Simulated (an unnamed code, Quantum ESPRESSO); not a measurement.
# Nb(110), 4 layers, one monolayer of Na on longbridge sites against a metal electrode, part 3 of 6

Wanted: the capacitance of Nb(110), 4 layers, one monolayer of Na on longbridge sites by the effective screening medium.

Quantum ESPRESSO 7.5; plane-wave DFT, PBE, GBRV ultrasoft pseudopotentials; geometry by the unnamed code with PAW datasets.

So far. Step 3 (Self-consistent run: charge -0.0231 e): Gauss's law asks for a slope of 180.95 q/A = -0.543 eV/Å in the gap; the run gives -0.541. Step 4 (SCF with pw.x: charge -0.0116 e): The electrode's potential over the Fermi level goes from 1.221 to 2.336 eV, the far face's from 4.599 to 4.596 eV.

### 5. Self-consistent run

File q2.in:

```
&control
  prefix = 'q2'
  outdir = './out'
  pseudo_dir = './pseudo'
  calculation = 'scf'
  tprnfor = .true.
/
&system
  ibrav = 0
  nat = 5
  ntyp = 2
  ecutwfc = 40
  ecutrho = 200
  occupations = 'smearing'
  smearing = 'mv'
  degauss = 0.02
  assume_isolated = 'esm'
  esm_bc = 'bc3'
  tot_charge = 0.0
/
&electrons
  conv_thr = 1e-08
  mixing_beta = 0.4
  electron_maxstep = 120
  mixing_mode = 'local-TF'
  startingpot = 'file'
/
ATOMIC_SPECIES
  Nb  92.9064  nb_pbe_v1.uspp.F.UPF
  Na  22.9898  na_pbe_v1.5.uspp.F.UPF
CELL_PARAMETERS angstrom
  2.33345237790000 -1.65000000000000 0.00000000000000
  2.33345237790000 1.65000000000000 0.00000000000000
  0.00000000000000 0.00000000000000 25.00035713370000
ATOMIC_POSITIONS crystal
  Nb  0.000000000000 0.000000000000 -0.175062432939
  Nb  0.500000000000 0.500000000000 -0.081725671139
  Nb  0.000000000000 0.000000000000 0.012436324485
  Nb  0.500000000000 0.500000000000 0.103157926757
  Na  0.000000000000 0.000000000000 0.220749780279
K_POINTS automatic
  10 10 1 0 0 0
```

The run is started by

```
$ cp -r out/q1.save out/q2.save
$ OMP_NUM_THREADS=1 mpirun -n 4 pw.x -nk 4 -in q2.in > q2.out
```

Log:

```text
[banner, memory and clock lines left out]
Program PWSCF v.7.5 starts
[...]
Message from routine setup:
[...]
number of electrons       =        61.00
     number of Kohn-Sham states=           37
     kinetic-energy cutoff     =      40.0000  Ry
     charge density cutoff     =     200.0000  Ry
[...]
number of k points=    31  Marzari-Vanderbilt smearing, width (Ry)=  0.0200
[...]
Dense  grid:    61977 G-vectors     FFT dimensions: (  25,  25, 216)
[...]
The initial density is read from file :
[...]
negative rho (up, down):  2.156E-03 0.000E+00
     Starting wfcs are   57 randomized atomic wfcs
[...]
negative rho (up, down):  2.206E-03 0.000E+00
[...]
estimated scf accuracy    <       3.07716829 Ry
[...]
negative rho (up, down):  1.988E-03 0.000E+00
[...]
estimated scf accuracy    <       0.43223677 Ry
[...]
negative rho (up, down):  1.401E-03 0.000E+00
[...]
estimated scf accuracy    <       0.10808554 Ry
[...]
negative rho (up, down):  9.741E-04 0.000E+00
[...]
estimated scf accuracy    <       0.01235306 Ry
[...]
negative rho (up, down):  1.401E-03 0.000E+00
[...]
estimated scf accuracy    <       0.24558803 Ry
[...]
negative rho (up, down):  1.410E-03 0.000E+00
[...]
estimated scf accuracy    <       0.01320261 Ry
[...]
negative rho (up, down):  1.247E-03 0.000E+00
[...]
estimated scf accuracy    <       0.09944845 Ry
[...]
negative rho (up, down):  9.824E-04 0.000E+00
[...]
estimated scf accuracy    <       0.11463995 Ry
[...]
negative rho (up, down):  9.551E-04 0.000E+00
[...]
estimated scf accuracy    <       0.02042534 Ry
[...]
negative rho (up, down):  9.835E-04 0.000E+00
[...]
estimated scf accuracy    <       0.01496992 Ry
[...]
negative rho (up, down):  1.127E-03 0.000E+00
[...]
estimated scf accuracy    <       0.00345856 Ry
[...]
negative rho (up, down):  1.416E-03 0.000E+00
[...]
estimated scf accuracy    <       0.00369296 Ry
[...]
negative rho (up, down):  1.601E-03 0.000E+00
[...]
estimated scf accuracy    <       0.00052509 Ry
[...]
negative rho (up, down):  1.644E-03 0.000E+00
[...]
estimated scf accuracy    <       0.00040562 Ry
[...]
negative rho (up, down):  1.927E-03 0.000E+00
[...]
estimated scf accuracy    <       0.00018724 Ry
[...]
negative rho (up, down):  2.154E-03 0.000E+00
[...]
estimated scf accuracy    <       0.00007024 Ry
[...]
negative rho (up, down):  2.143E-03 0.000E+00
[...]
estimated scf accuracy    <       0.00002088 Ry
[...]
negative rho (up, down):  2.183E-03 0.000E+00
[...]
estimated scf accuracy    <       0.00000739 Ry
[...]
negative rho (up, down):  2.262E-03 0.000E+00
[...]
estimated scf accuracy    <       0.00000798 Ry
[...]
negative rho (up, down):  2.250E-03 0.000E+00
[...]
estimated scf accuracy    <       0.00000016 Ry
[...]
negative rho (up, down):  2.260E-03 0.000E+00
[...]
estimated scf accuracy    <       0.00000041 Ry
[...]
negative rho (up, down):  2.273E-03 0.000E+00
[...]
estimated scf accuracy    <       0.00000032 Ry
[...]
negative rho (up, down):  2.278E-03 0.000E+00
[...]
estimated scf accuracy    <       0.00000001 Ry
[...]
negative rho (up, down):  2.280E-03 0.000E+00
[...]
estimated scf accuracy    <       0.00000002 Ry
[...]
negative rho (up, down):  2.286E-03 0.000E+00
[...]
the Fermi energy is    -3.5313 ev
!    total energy              =    -566.92417126 Ry
     estimated scf accuracy    <          4.6E-09 Ry
     smearing contrib. (-TS)   =       0.00068692 Ry
     internal energy E=F+TS    =    -566.92485818 Ry
[...]
one-electron contribution =  -67777.23372879 Ry
     hartree contribution      =   33873.88750002 Ry
     xc contribution           =     -87.95104526 Ry
     ewald contribution        =   33424.37241585 Ry
     convergence has been achieved in  25 iterations
     negative rho (up, down):  2.286E-03 0.000E+00
[...]
Total force =     0.019588     Total SCF correction =     0.000504
[...]
```

Numbers from this step:

| Item | Value |
| --- | --- |
| Fermi energy | -3.531 eV |
| vacuum line at the lower end of the cell, over the Fermi level | 4.607 eV |
| slope of the potential above | -5.25e-5 eV/Å |
| vacuum line at the upper end of the cell, over the Fermi level | 3.531 eV |

The run needed 25 iterations to bring the estimated error under 1e-08 Ry.

The electrode's potential over the Fermi level goes from 2.336 to 3.531 eV, the far face's from 4.596 to 4.607 eV.

### 6. Ground state: charge 0.0116 e

q3.in is the input of step 5 with these lines changed:

```diff
@@ -1,3 +1,3 @@
 &control
-  prefix = 'q2'
+  prefix = 'q3'
   outdir = './out'
@@ -18,3 +18,3 @@
   esm_bc = 'bc3'
-  tot_charge = 0.0
+  tot_charge = 0.0116
 /
```

The run is started by

```
$ cp -r out/q2.save out/q3.save
$ OMP_NUM_THREADS=1 mpirun -n 4 pw.x -nk 4 -in q3.in > q3.out
```

Log:

```text
[banner, memory and clock lines left out]
Program PWSCF v.7.5 starts
[...]
Message from routine setup:
[...]
number of electrons       =        60.99
     number of Kohn-Sham states=           37
     kinetic-energy cutoff     =      40.0000  Ry
     charge density cutoff     =     200.0000  Ry
[...]
number of k points=    31  Marzari-Vanderbilt smearing, width (Ry)=  0.0200
[...]
Dense  grid:    61977 G-vectors     FFT dimensions: (  25,  25, 216)
[...]
The initial density is read from file :
[...]
negative rho (up, down):  2.285E-03 0.000E+00
     Starting wfcs are   57 randomized atomic wfcs
[...]
negative rho (up, down):  2.281E-03 0.000E+00
[...]
estimated scf accuracy    <       2.98611673 Ry
[...]
negative rho (up, down):  2.086E-03 0.000E+00
[...]
estimated scf accuracy    <       0.42584401 Ry
[...]
negative rho (up, down):  1.518E-03 0.000E+00
[...]
estimated scf accuracy    <       0.09948690 Ry
[...]
negative rho (up, down):  1.080E-03 0.000E+00
[...]
estimated scf accuracy    <       0.01103345 Ry
[...]
negative rho (up, down):  1.507E-03 0.000E+00
[...]
estimated scf accuracy    <       0.25348813 Ry
[...]
negative rho (up, down):  1.534E-03 0.000E+00
[...]
estimated scf accuracy    <       0.01509503 Ry
[...]
negative rho (up, down):  1.347E-03 0.000E+00
[...]
estimated scf accuracy    <       0.10988949 Ry
[...]
negative rho (up, down):  1.131E-03 0.000E+00
[...]
estimated scf accuracy    <       0.10476305 Ry
[...]
negative rho (up, down):  1.074E-03 0.000E+00
[...]
estimated scf accuracy    <       0.03063400 Ry
[...]
negative rho (up, down):  1.072E-03 0.000E+00
[...]
estimated scf accuracy    <       0.02001436 Ry
[...]
negative rho (up, down):  1.183E-03 0.000E+00
[...]
estimated scf accuracy    <       0.00212989 Ry
[...]
negative rho (up, down):  1.482E-03 0.000E+00
[...]
estimated scf accuracy    <       0.00406606 Ry
[...]
negative rho (up, down):  1.601E-03 0.000E+00
[...]
estimated scf accuracy    <       0.00046990 Ry
[...]
negative rho (up, down):  1.617E-03 0.000E+00
[...]
estimated scf accuracy    <       0.00049628 Ry
[...]
negative rho (up, down):  2.000E-03 0.000E+00
[...]
estimated scf accuracy    <       0.00030738 Ry
[...]
negative rho (up, down):  2.241E-03 0.000E+00
[...]
estimated scf accuracy    <       0.00001184 Ry
[...]
negative rho (up, down):  2.226E-03 0.000E+00
[...]
estimated scf accuracy    <       0.00001501 Ry
[...]
negative rho (up, down):  2.299E-03 0.000E+00
[...]
estimated scf accuracy    <       0.00001609 Ry
[...]
negative rho (up, down):  2.339E-03 0.000E+00
[...]
estimated scf accuracy    <       0.00000134 Ry
[...]
negative rho (up, down):  2.344E-03 0.000E+00
[...]
estimated scf accuracy    <       0.00000041 Ry
[...]
negative rho (up, down):  2.377E-03 0.000E+00
[...]
estimated scf accuracy    <       0.00000011 Ry
[...]
negative rho (up, down):  2.371E-03 0.000E+00
[...]
estimated scf accuracy    <       0.00000076 Ry
[...]
negative rho (up, down):  2.373E-03 0.000E+00
[...]
estimated scf accuracy    <       0.00000003 Ry
[...]
negative rho (up, down):  2.375E-03 0.000E+00
[...]
estimated scf accuracy    <       0.00000004 Ry
[...]
negative rho (up, down):  2.386E-03 0.000E+00
[...]
the Fermi energy is    -4.7747 ev
!    total energy              =    -566.92046094 Ry
     estimated scf accuracy    <          4.6E-09 Ry
     smearing contrib. (-TS)   =       0.00063526 Ry
     internal energy E=F+TS    =    -566.92109620 Ry
[...]
one-electron contribution =  -67771.64609254 Ry
     hartree contribution      =   33868.30074267 Ry
     xc contribution           =     -87.94816219 Ry
     ewald contribution        =   33424.37241585 Ry
     convergence has been achieved in  25 iterations
     negative rho (up, down):  2.386E-03 0.000E+00
[...]
Total force =     0.019553     Total SCF correction =     0.000515
[...]
```

This step gave:

* Fermi energy: -4.775 eV
* vacuum line at the lower end of the cell, over the Fermi level: 4.604 eV
* slope of the potential above: 0.2724 eV/Å
* vacuum line at the upper end of the cell, over the Fermi level: 4.775 eV

The electrode's potential over the Fermi level goes from 3.531 to 4.775 eV, the far face's from 4.607 to 4.604 eV.

### 7. Self-consistent run: charge 0.0231 e

q4.in is the input of step 6 with these lines changed:

```diff
@@ -1,3 +1,3 @@
 &control
-  prefix = 'q3'
+  prefix = 'q4'
   outdir = './out'
@@ -18,3 +18,3 @@
   esm_bc = 'bc3'
-  tot_charge = 0.0116
+  tot_charge = 0.0231
 /
```

The run is started by

```
$ cp -r out/q3.save out/q4.save
$ OMP_NUM_THREADS=1 mpirun -n 4 pw.x -nk 4 -in q4.in > q4.out
```

Log:

```text
[banner, memory and clock lines left out]
Program PWSCF v.7.5 starts
[...]
Message from routine setup:
[...]
number of electrons       =        60.98
     number of Kohn-Sham states=           37
     kinetic-energy cutoff     =      40.0000  Ry
     charge density cutoff     =     200.0000  Ry
[...]
number of k points=    31  Marzari-Vanderbilt smearing, width (Ry)=  0.0200
[...]
Dense  grid:    61977 G-vectors     FFT dimensions: (  25,  25, 216)
[...]
The initial density is read from file :
[...]
negative rho (up, down):  2.385E-03 0.000E+00
     Starting wfcs are   57 randomized atomic wfcs
[...]
negative rho (up, down):  2.326E-03 0.000E+00
[...]
estimated scf accuracy    <       2.89916216 Ry
[...]
negative rho (up, down):  2.100E-03 0.000E+00
[...]
estimated scf accuracy    <       0.40719354 Ry
[...]
negative rho (up, down):  1.525E-03 0.000E+00
[...]
estimated scf accuracy    <       0.09407510 Ry
[...]
negative rho (up, down):  1.108E-03 0.000E+00
[...]
estimated scf accuracy    <       0.00888496 Ry
[...]
negative rho (up, down):  1.546E-03 0.000E+00
[...]
estimated scf accuracy    <       0.22982500 Ry
[...]
negative rho (up, down):  1.586E-03 0.000E+00
[...]
estimated scf accuracy    <       0.02095136 Ry
[...]
negative rho (up, down):  1.373E-03 0.000E+00
[...]
estimated scf accuracy    <       0.11172902 Ry
[...]
negative rho (up, down):  1.232E-03 0.000E+00
[...]
estimated scf accuracy    <       0.08779460 Ry
[...]
negative rho (up, down):  1.139E-03 0.000E+00
[...]
estimated scf accuracy    <       0.03813900 Ry
[...]
negative rho (up, down):  1.186E-03 0.000E+00
[...]
estimated scf accuracy    <       0.01922939 Ry
[...]
negative rho (up, down):  1.299E-03 0.000E+00
[...]
estimated scf accuracy    <       0.00083384 Ry
[...]
negative rho (up, down):  1.425E-03 0.000E+00
[...]
estimated scf accuracy    <       0.00287144 Ry
[...]
negative rho (up, down):  1.690E-03 0.000E+00
[...]
estimated scf accuracy    <       0.00124238 Ry
[...]
negative rho (up, down):  2.058E-03 0.000E+00
[...]
estimated scf accuracy    <       0.00058943 Ry
[...]
negative rho (up, down):  2.257E-03 0.000E+00
[...]
estimated scf accuracy    <       0.00005315 Ry
[...]
negative rho (up, down):  2.255E-03 0.000E+00
[...]
estimated scf accuracy    <       0.00005170 Ry
[...]
negative rho (up, down):  2.325E-03 0.000E+00
[...]
estimated scf accuracy    <       0.00004092 Ry
[...]
negative rho (up, down):  2.361E-03 0.000E+00
[...]
estimated scf accuracy    <       0.00002706 Ry
[...]
negative rho (up, down):  2.427E-03 0.000E+00
[...]
estimated scf accuracy    <       0.00000513 Ry
[...]
negative rho (up, down):  2.423E-03 0.000E+00
[...]
estimated scf accuracy    <       0.00000156 Ry
[...]
negative rho (up, down):  2.431E-03 0.000E+00
[...]
estimated scf accuracy    <       0.00000054 Ry
[...]
negative rho (up, down):  2.461E-03 0.000E+00
[...]
estimated scf accuracy    <       0.00000040 Ry
[...]
negative rho (up, down):  2.467E-03 0.000E+00
[...]
estimated scf accuracy    <       0.00000008 Ry
[...]
negative rho (up, down):  2.464E-03 0.000E+00
[...]
estimated scf accuracy    <       0.00000007 Ry
[...]
negative rho (up, down):  2.468E-03 0.000E+00
[...]
the Fermi energy is    -6.0422 ev
!    total energy              =    -566.91582266 Ry
     estimated scf accuracy    <          8.2E-09 Ry
     smearing contrib. (-TS)   =       0.00058253 Ry
     internal energy E=F+TS    =    -566.91640519 Ry
[...]
one-electron contribution =  -67765.93365762 Ry
     hartree contribution      =   33862.59004921 Ry
     xc contribution           =     -87.94521263 Ry
     ewald contribution        =   33424.37241585 Ry
     convergence has been achieved in  25 iterations
     negative rho (up, down):  2.468E-03 0.000E+00
[...]
Total force =     0.019515     Total SCF correction =     0.000644
[...]
```

Read from the output:

```
Fermi energy                                                   : -6.042 eV
vacuum line at the lower end of the cell, over the Fermi level : 4.594 eV
slope of the potential above                                   : 0.5427 eV/Å
vacuum line at the upper end of the cell, over the Fermi level : 6.042 eV
```

The electrode's potential over the Fermi level goes from 4.775 to 6.042 eV, the far face's from 4.604 to 4.594 eV.

[end of part 3 of 6]

[Logs are printed without paths, hosts, clocks, repeated set-up lines and the standing remarks that a program may print on its own settings, such as how far it seeks lower states.]

[Hosts, paths, dates, database ids (printed as entryN), source tags and the programs' standing remarks are cut or masked in the printed files.]

[Maps of the electrostatic potential energy from the unnamed code leave out the sawtooth potential of an applied field or a dipole correction, so their vacuum need not be flat; planar profiles and work functions include it.]
